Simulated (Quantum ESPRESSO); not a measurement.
**Core-hole calculation of the Zn K edge in ScZn (Pm-3m)**

Aim: the near-edge shape at the Zn K edge of ScZn (Pm-3m), and what the core hole does to it.

Main program and level: Quantum ESPRESSO 7.5; X-ray absorption near-edge structure, plane-wave PAW PBEsol, one-electron final states by a Lanczos continued fraction.

### 1. Starting point

The structure is cubic, space group Pm-3m (No. 221). Conventional cell: a = 3.350 Å, b = 3.350 Å, c = 3.350 Å, α = 90.00°, β = 90.00°, γ = 90.00°. Nearest to Zn lie 8 Sc at 2.90 Å. Sc has 8 Zn at 2.90 Å nearest. Farther neighbours are not listed.

### 2. Ground state of the crystal

A plain self-consistent run shows whether there is a gap, which decides the set-up of the core-hole run.

scf.in reads:

```
&control
   calculation='scf', prefix='x', pseudo_dir='../pp', outdir='tmp', tprnfor=.true.
/
&system
   ibrav=0, nat=2, ntyp=2, nbnd=16
   ecutwfc=62, ecutrho=450
   occupations='smearing', smearing='mv', degauss=0.015
/
&electrons
   conv_thr=2.0e-08, electron_maxstep=120
   mixing_beta=0.5
/
ATOMIC_SPECIES
Zn3 1.0 Zn.pbesol-dn-kjpaw.UPF
Sc 1.0 Sc.pbesol-spn-kjpaw.UPF
CELL_PARAMETERS angstrom
  3.35000000 0.00000000 0.00000000
  0.00000000 3.35000000 0.00000000
  0.00000000 0.00000000 3.35000000
ATOMIC_POSITIONS crystal
Zn3  0.50000000 0.50000000 0.50000000
Sc   0.00000000 0.00000000 0.00000000
K_POINTS automatic
8 8 8 0 0 0
```

Zn.pbesol-dn-kjpaw.ld1.in reads:

```
&input
   title='Zn', zed=30., rel=1, iswitch=3, dft='PBESOL',
   config='[Ar] 4s2 4p0.3 3d9.7'
/
&inputp
   file_pseudopw='Zn.pbesol-dn-kjpaw.UPF', author='',
   lpaw=.true.,
   pseudotype=3,
   lloc=-1,
   rcloc=1.9,
   which_augfun='PSQ',
   rmatch_augfun_nc=.true.,
   nlcc=.true.,
   new_core_ps=.true.,
   rcore=1.0,
   tm=.true.,
   lgipaw_reconstruction=.true., use_paw_as_gipaw=.true.
/
6
4S  1  0  2.00  0.00  1.20  2.20  0.0
4S  1  0  0.00  6.10  1.20  2.20  0.0
4P  2  1  0.30  0.00  1.20  2.20  0.0
4P  2  1  0.00  6.30  1.20  2.20  0.0
3D  3  2  9.70  0.00  1.20  1.70  0.0
3D  3  2  0.00 -0.80  1.20  1.70  0.0
```

Sc.pbesol-spn-kjpaw.ld1.in reads:

```
&input
   title='Sc', zed=21., rel=1, iswitch=3, dft='PBESOL',
   config='[Ar] 4s2 4p0 3d1'
/
&inputp
   file_pseudopw='Sc.pbesol-spn-kjpaw.UPF', author='',
   lpaw=.true.,
   pseudotype=3,
   lloc=-1,
   rcloc=1.2,
   which_augfun='PSQ',
   rmatch_augfun_nc=.true.,
   nlcc=.true.,
   new_core_ps=.true.,
   rcore=0.8,
   tm=.true.,
   lgipaw_reconstruction=.true., use_paw_as_gipaw=.true.
/
6
3S  1  0  2.00  0.00  0.90  1.30  0.0
4S  2  0  2.00  0.00  0.90  1.30  0.0
3P  2  1  6.00  0.00  0.90  1.45  0.0
4P  3  1  0.00  7.00  0.90  1.45  0.0
3D  3  2  1.00  0.00  1.00  1.50  0.0
3D  3  2  0.00  6.00  1.00  1.50  0.0
```

Run with:

```bash
> OMP_NUM_THREADS=1 mpirun --oversubscribe --bind-to none -np 4 pw.x -nk 4 -in scf.in > scf.out
```

What it wrote:

```text
     [... banner and references ...]
using ibrav=0 with symmetry is DISCOURAGED, use correct ibrav instead

     G-vector sticks info
     --------------------

     Using Slab Decomposition

     bravais-lattice index     =            0
     lattice parameter (alat)  =       6.3306  a.u.
     unit-cell volume          =     253.7062 (a.u.)^3
     number of atoms/cell      =            2
     number of atomic types    =            2
     number of electrons       =        23.00
     number of Kohn-Sham states=           16
     kinetic-energy cutoff     =      62.0000  Ry
     charge density cutoff     =     450.0000  Ry
     scf convergence threshold =      2.0E-08
     mixing beta               =       0.5000
     number of iterations used =            8  plain     mixing
     Exchange-correlation= SLA  PW   PSX  PSC
                           (   1   4  10   8   0   0   0)

     celldm(1)=   6.330583  celldm(2)=   0.000000  celldm(3)=   0.000000
     celldm(4)=   0.000000  celldm(5)=   0.000000  celldm(6)=   0.000000

     crystal axes: (cart. coord. in units of alat)
               a(1) = (   1.000000   0.000000   0.000000 )
               a(2) = (   0.000000   1.000000   0.000000 )
               a(3) = (   0.000000   0.000000   1.000000 )

     reciprocal axes: (cart. coord. in units 2 pi/alat)
               b(1) = (  1.000000  0.000000  0.000000 )
               b(2) = (  0.000000  1.000000  0.000000 )
               b(3) = (  0.000000  0.000000  1.000000 )

     PseudoPot. #1 for Zn:     Pseudo is Projector augmented-wave + core cor, Zval = 12.0

     PseudoPot. #2 for Sc:     Pseudo is Projector augmented-wave + core cor, Zval = 11.0

     atomic species   valence    mass     pseudopotential
     Zn3              12.00     1.00000     Zn( 1.00)
     Sc               11.00     1.00000     Sc( 1.00)

     48 Sym. Ops., with inversion, found

   Cartesian axes

     site n.     atom                  positions (alat units)
         1        Zn3    tau(   1) = (   0.5000000   0.5000000   0.5000000  )
         2        Sc     tau(   2) = (   0.0000000   0.0000000   0.0000000  )

     number of k points=    35  Marzari-Vanderbilt smearing, width (Ry)=  0.0150
                       cart. coord. in units 2pi/alat
        k(    1) = (   0.0000000   0.0000000   0.0000000), wk =   0.0039062
        k(    2) = (   0.0000000   0.0000000   0.1250000), wk =   0.0234375
        k(    3) = (   0.0000000   0.0000000   0.2500000), wk =   0.0234375
        k(    4) = (   0.0000000   0.0000000   0.3750000), wk =   0.0234375
        k(    5) = (   0.0000000   0.0000000  -0.5000000), wk =   0.0117188
[...]
k(   33) = (   0.3750000   0.3750000  -0.5000000), wk =   0.0468750
        k(   34) = (   0.3750000  -0.5000000  -0.5000000), wk =   0.0234375
        k(   35) = (  -0.5000000  -0.5000000  -0.5000000), wk =   0.0039062

     Dense  grid:    40747 G-vectors     FFT dimensions: (  45,  45,  45)

     Smooth grid:    16831 G-vectors     FFT dimensions: (  32,  32,  32)

     Initial potential from superposition of free atoms

     starting charge      22.9941, renormalised to      23.0000
     Starting wfcs are   19 randomized atomic wfcs
     Checking if some PAW data can be deallocated...

     per-process dynamical memory:    60.1 Mb

     Self-consistent Calculation

     iteration #  1     ecut=    62.00 Ry     beta= 0.50
     Davidson diagonalization with overlap
     ethr =  1.00E-02,  avg # of iterations =  2.1

     Threshold (ethr) on eigenvalues was too large:
     Diagonalizing with lowered threshold

     Davidson diagonalization with overlap
     ethr =  1.03E-04,  avg # of iterations =  6.7

     total energy              =    -396.10373803 Ry
     estimated scf accuracy    <       0.03094423 Ry

     iteration #  2     ecut=    62.00 Ry     beta= 0.50
     Davidson diagonalization with overlap
[...]
iteration #  6     ecut=    62.00 Ry     beta= 0.50
     Davidson diagonalization with overlap
     ethr =  4.47E-08,  avg # of iterations =  5.8

     total energy              =    -396.11260196 Ry
     estimated scf accuracy    <       0.00000181 Ry

     iteration #  7     ecut=    62.00 Ry     beta= 0.50
     Davidson diagonalization with overlap
     ethr =  7.86E-09,  avg # of iterations =  3.1

     total energy              =    -396.11260200 Ry
     estimated scf accuracy    <       0.00000051 Ry

     iteration #  8     ecut=    62.00 Ry     beta= 0.50
     Davidson diagonalization with overlap
     ethr =  2.20E-09,  avg # of iterations =  4.4

     total energy              =    -396.11260213 Ry
     estimated scf accuracy    <       0.00000003 Ry

     iteration #  9     ecut=    62.00 Ry     beta= 0.50
     Davidson diagonalization with overlap
     ethr =  1.11E-10,  avg # of iterations =  6.1

     End of self-consistent calculation

          k = 0.0000 0.0000 0.0000 (  2103 PWs)   bands (ev):

   -39.0796 -17.7107 -17.7107 -17.7107   2.7861   3.3409   3.3409   3.6366
     3.6366   3.6366  10.4988  10.4988  13.3133  13.3133  13.3133  15.7703

          k = 0.0000 0.0000 0.1250 (  2080 PWs)   bands (ev):

   -39.0773 -17.7372 -17.7084 -17.7084   3.0133   3.3540   3.3817   3.6267
     3.6267   3.6408  10.3870  10.5359  12.9050  12.9050  13.3170  14.8650

          k = 0.0000 0.0000 0.2500 (  2076 PWs)   bands (ev):

   -39.0719 -17.8015 -17.7029 -17.7029   3.3838   3.3857   3.6027   3.6027
[...]
k = 0.0000 0.0000 0.3750 (  2076 PWs)   bands (ev):

[...]
k = 0.0000 0.0000-0.5000 (  2088 PWs)   bands (ev):

[...]
k = 0.0000 0.1250 0.1250 (  2063 PWs)   bands (ev):

[...]
k = 0.0000 0.1250-0.5000 (  2088 PWs)   bands (ev):

[...]
k = 0.0000 0.2500-0.5000 (  2094 PWs)   bands (ev):

[...]
k = 0.0000 0.3750-0.5000 (  2108 PWs)   bands (ev):

[...]
k = 0.0000-0.5000-0.5000 (  2096 PWs)   bands (ev):

[...]
k = 0.1250 0.1250-0.5000 (  2084 PWs)   bands (ev):

[...]
k = 0.1250 0.2500-0.5000 (  2100 PWs)   bands (ev):

[...]
k = 0.1250 0.3750-0.5000 (  2100 PWs)   bands (ev):

[...]
k = 0.1250-0.5000-0.5000 (  2088 PWs)   bands (ev):

[...]
k = 0.2500 0.2500 0.3750 (  2098 PWs)   bands (ev):

[...]
k = 0.2500 0.2500-0.5000 (  2104 PWs)   bands (ev):

[...]
k = 0.2500 0.3750 0.3750 (  2099 PWs)   bands (ev):

[...]
k = 0.2500 0.3750-0.5000 (  2090 PWs)   bands (ev):

[...]
k = 0.2500-0.5000-0.5000 (  2092 PWs)   bands (ev):

[...]
k = 0.3750 0.3750 0.3750 (  2100 PWs)   bands (ev):

[...]
k = 0.3750 0.3750-0.5000 (  2094 PWs)   bands (ev):

[...]
k = 0.3750-0.5000-0.5000 (  2116 PWs)   bands (ev):

[...]
3.8166   8.1876   8.8576   8.8576  12.0473  13.1082  14.0815  14.7133

          k =-0.5000-0.5000-0.5000 (  2176 PWs)   bands (ev):

   -39.0350 -17.8437 -17.8437 -17.8437   3.4304   3.4304   3.4304   3.8174
     3.8174   8.7375   8.7375   8.7375  11.1406  14.0903  14.0903  15.3450

     the Fermi energy is    10.4052 ev

!    total energy              =    -396.11260215 Ry
     total all-electron energy =     -5116.026115 Ry
     estimated scf accuracy    <          5.5E-09 Ry
     smearing contrib. (-TS)   =      -0.00001614 Ry
     internal energy E=F+TS    =    -396.11258601 Ry

     The total energy is F=E-TS. E is the sum of the following terms:
     one-electron contribution =     -95.71719838 Ry
     hartree contribution      =      67.42259665 Ry
     xc contribution           =     -63.93542454 Ry
     ewald contribution        =    -152.21267956 Ry
     one-center paw contrib.   =    -151.66988017 Ry

     convergence has been achieved in   9 iterations

     Forces acting on atoms (cartesian axes, Ry/au):

     atom    1 type  1   force =     0.00000000    0.00000000    0.00000000
     atom    2 type  2   force =     0.00000000    0.00000000    0.00000000

     Total force =     0.000000     Total SCF correction =     0.000000

     XML data file, charge density, pseudopotentials, collected wavefunctions

=------------------------------------------------------------------------------=
   JOB DONE.
=------------------------------------------------------------------------------=
```

Elapsed: 5.3 s, on 4 MPI ranks of Intel Xeon 6975P-C (Granite Rapids), shared host; peak memory 0.1 GiB.

Absorbing atoms carry a label of their own (element plus a letter or digit), as the spectrum program needs them as separate species.

The mesh shows no gap, so the system is treated as a metal and the core electron is put at the Fermi level (neutral cell).

### 3. Spectrum without a core hole, Zn atom 1

This cheap baseline ignores the attraction of the hole: it shows the absorber's empty states as they are in the ground state.

The absorber has 8 Sc at 2.90 Å and 6 Zn at 3.35 Å (cube and octahedron, as in bcc, site symmetry m-3m).

xspectra.in reads:

```
&input_xspectra
   calculation='xanes_dipole', edge='K'
   prefix='x', outdir='tmp', xiabs=1, xe0=10.4052
   xonly_plot=.false., x_save_file='xanes.sav'
   xniter=3000, xcheck_conv=20, xerror=0.005
   xcoordcrys=.false., xepsilon(1)=1, xepsilon(2)=0, xepsilon(3)=0
/
&plot
   xnepoint=413, xemin=-10, xemax=45, terminator=.true., cut_occ_states=.true.
   xgamma=0.4
/
&pseudos
   filecore='../Zn.wfc'
/
&cut_occ
   cut_desmooth=0.1, cut_stepl=0.05, cut_stepu=0.05, cut_ierror=1e-5
/
7 7 7 0 0 0
```

Run with:

```bash
> OMP_NUM_THREADS=1 mpirun --oversubscribe --bind-to none -np 4 xspectra.x -nk 4 -in xspectra.in > xspectra.out
```

What it wrote:

```text
     [... banner and references ...]
Reading input_file

     calculation: xanes_dipole

     xepsilon  [cartesian coordinates]:   1.000000   0.000000   0.000000

     xonly_plot: FALSE
        => complete calculation: Lanczos + spectrum plot

     filecore (core-wavefunction file): ../Zn.wfc

     main plot parameters:
        cut_occ_states: TRUE
        gamma_mode:  constant
        -> using xgamma [eV]:  0.40
        xemin [eV]: -10.00
        xemax [eV]:  45.00
        xnepoint:  413
        xe0 [eV]:  10.405200 (energy zero read in input file)

[...]
Results of STEP 1 successfully written in x_save_file
     x_save_file name:
     ->  xanes.sav
     x_save_file version:  2

     ... End STEP 1 ...

     ... Begin STEP 2 ...

     The spectrum is calculated using the following parameters:
        xe0 [eV]:   10.4052
        the occupied states are elimintate from the spectrum
        xemin [eV]: -10.00
        xemax [eV]:  45.00
        xnepoint:  413
        constant broadening parameter [eV]:    0.400
        Core level energy [eV]:  -9659.
         (from electron binding energy of neutral atoms in X-ray data booklet)

     Cross-section successfully written in xanes.dat

     ... End STEP 2 ...

                                END JOB XSpectra
```

The job ended after 13 s (4 MPI ranks; peak memory 0.09 GiB).

The core hole lives too briefly for so narrow a line (tabulated full width 1.7 eV). The run keeps xgamma small, and the tables are broadened afterwards: Lorentzian half width 0.83 eV up to 4 eV, rising linearly to 1.75 eV at 25 eV (not a setting of the program: the run's 0.4 eV curve was folded afterwards with a further Lorentzian).

The Zn K spectrum, Zn atom 1, no core hole (energy from the energy zero of the input (xe0, at the border of filled and empty states); intensity scaled to a mean of 1 over the first 20 eV; folded afterwards to Lorentzian half width 0.83 eV up to 4 eV, rising linearly to 1.75 eV at 25 eV; the points at xe0, where the cut of filled states can leave a spike, are interpolated):

| E (eV) | intensity |
| --- | --- |
| -2.0 | 0.10 |
| -1.4 | 0.13 |
| -0.8 | 0.18 |
| -0.2 | 0.26 |
| 0.4 | 0.37 |
| 1.0 | 0.47 |
| 1.6 | 0.55 |
| 2.2 | 0.52 |
| 2.8 | 0.49 |
| 3.4 | 0.55 |
| 4.0 | 0.67 |
| 4.6 | 0.75 |
| 5.2 | 0.82 |
| 5.8 | 0.92 |
| 6.4 | 1.04 |
| 7.0 | 1.20 |
| 7.6 | 1.39 |
| 8.2 | 1.46 |
| 8.8 | 1.42 |
| 9.4 | 1.40 |
| 10.0 | 1.26 |
| 10.6 | 1.10 |
| 11.2 | 1.05 |
| 11.8 | 1.10 |
| 12.4 | 1.20 |
| 13.0 | 1.26 |
| 13.6 | 1.25 |
| 14.2 | 1.16 |
| 14.8 | 1.10 |
| 15.4 | 1.07 |
| 16.0 | 1.08 |
| 16.6 | 1.13 |
| 17.2 | 1.14 |
| 17.8 | 1.11 |
| 18.4 | 1.07 |
| 19.0 | 1.04 |
| 19.6 | 1.05 |
| 20.2 | 1.09 |
| 20.8 | 1.16 |
| 21.4 | 1.25 |
| 22.0 | 1.33 |
| 22.6 | 1.37 |
| 23.2 | 1.37 |
| 23.8 | 1.34 |
| 24.4 | 1.34 |
| 25.0 | 1.37 |
| 25.6 | 1.41 |
| 26.2 | 1.45 |
| 26.8 | 1.47 |
| 27.4 | 1.46 |
| 28.0 | 1.46 |
| 28.6 | 1.43 |
| 29.2 | 1.37 |
| 29.8 | 1.30 |
| 30.4 | 1.25 |
| 31.0 | 1.25 |
| 31.6 | 1.27 |

Main maxima below 30 eV (height): 1.6 eV (0.55), 8.2 eV (1.46), 13.2 eV (1.27), 17.0 eV (1.14), 22.8 eV (1.38) and 27.0 eV (1.47). A K edge sees empty p states on the absorber.

### 4. Reference energy of the supercell

The photon energy needs a difference of total energies, so the cell and mesh of the coming hole run are first run without a hole.

scf.in reads:

```
&control
   calculation='scf', prefix='x', pseudo_dir='../pp', outdir='tmp', tprnfor=.true.
/
&system
   ibrav=0, nat=8, ntyp=2, nbnd=57
   ecutwfc=62, ecutrho=450
   occupations='smearing', smearing='mv', degauss=0.015
/
&electrons
   conv_thr=8.0e-08, electron_maxstep=120
   mixing_beta=0.5
/
ATOMIC_SPECIES
Zn 1.0 Zn.pbesol-dn-kjpaw.UPF
Sc 1.0 Sc.pbesol-spn-kjpaw.UPF
CELL_PARAMETERS angstrom
  3.35000000 3.35000000 3.35000000
  -3.35000000 3.35000000 -3.35000000
  -3.35000000 -3.35000000 3.35000000
ATOMIC_POSITIONS crystal
Zn   0.50000000 0.00000000 0.00000000
Zn   0.50000000 0.50000000 0.50000000
Zn   0.00000000 0.00000000 0.50000000
Zn   0.00000000 0.50000000 0.00000000
Sc   0.00000000 0.00000000 0.00000000
Sc   0.00000000 0.50000000 0.50000000
Sc   0.50000000 0.00000000 0.50000000
Sc   0.50000000 0.50000000 0.00000000
K_POINTS automatic
5 5 5 0 0 0
```

Run with:

```bash
> OMP_NUM_THREADS=1 mpirun --oversubscribe --bind-to none -np 4 pw.x -nk 4 -in scf.in > scf.out
```

What it wrote:

```text
     [... banner and references ...]
[banner, memory and clock lines left out]
Found identity + (  0.0000 -0.5000 -0.5000) symmetry
     This is a supercell, fractional translations are disabled
     using ibrav=0 with symmetry is DISCOURAGED, use correct ibrav instead

     G-vector sticks info

     bravais-lattice index     =            0
     lattice parameter (alat)  =      10.9649  a.u.
     unit-cell volume          =    1014.8247 (a.u.)^3
[...]
atom    1 type  1   force =     0.00000000    0.00000000    0.00000000
     atom    2 type  1   force =     0.00000000   -0.00000000   -0.00000000
     atom    3 type  1   force =    -0.00000000   -0.00000000    0.00000000
[...]
atom    7 type  2   force =     0.00000000    0.00000000   -0.00000000
     atom    8 type  2   force =     0.00000000   -0.00000000   -0.00000000

     Total force =     0.000000     Total SCF correction =     0.000000

     XML data file, charge density, pseudopotentials, collected wavefunctions
[key lines of the parts left out:]
!    total energy              =   -1584.45077722 Ry
the Fermi energy is    10.4031 ev
convergence has been achieved in   9 iterations
```

Wall time 34 s (4 MPI ranks); peak memory 0.3 GiB; 2.2 min of CPU time.

Reference energy: -278428.330 eV with the cores included.

[end of part 1 of 4]

[Banner, clock and machine lines of the logs are left out without a mark of their own.]

[Logs are printed without paths, hosts, clocks, repeated set-up lines and the standing remarks that a program may print on its own settings, such as how far it seeks lower states.]

[Hosts, paths, dates, database ids (printed as entryN), source tags and the programs' standing remarks are cut or masked in the printed files.]

[Lists of maxima count a maximum above −3 eV only where it reaches 4 % of the highest in the window and stands out from its surroundings by 2 % of it (1.5 % where it reaches 55 %); shoulders and weaker maxima are passed over, and of the rest the first, up to two pre-edge ones and the few strongest are named.]
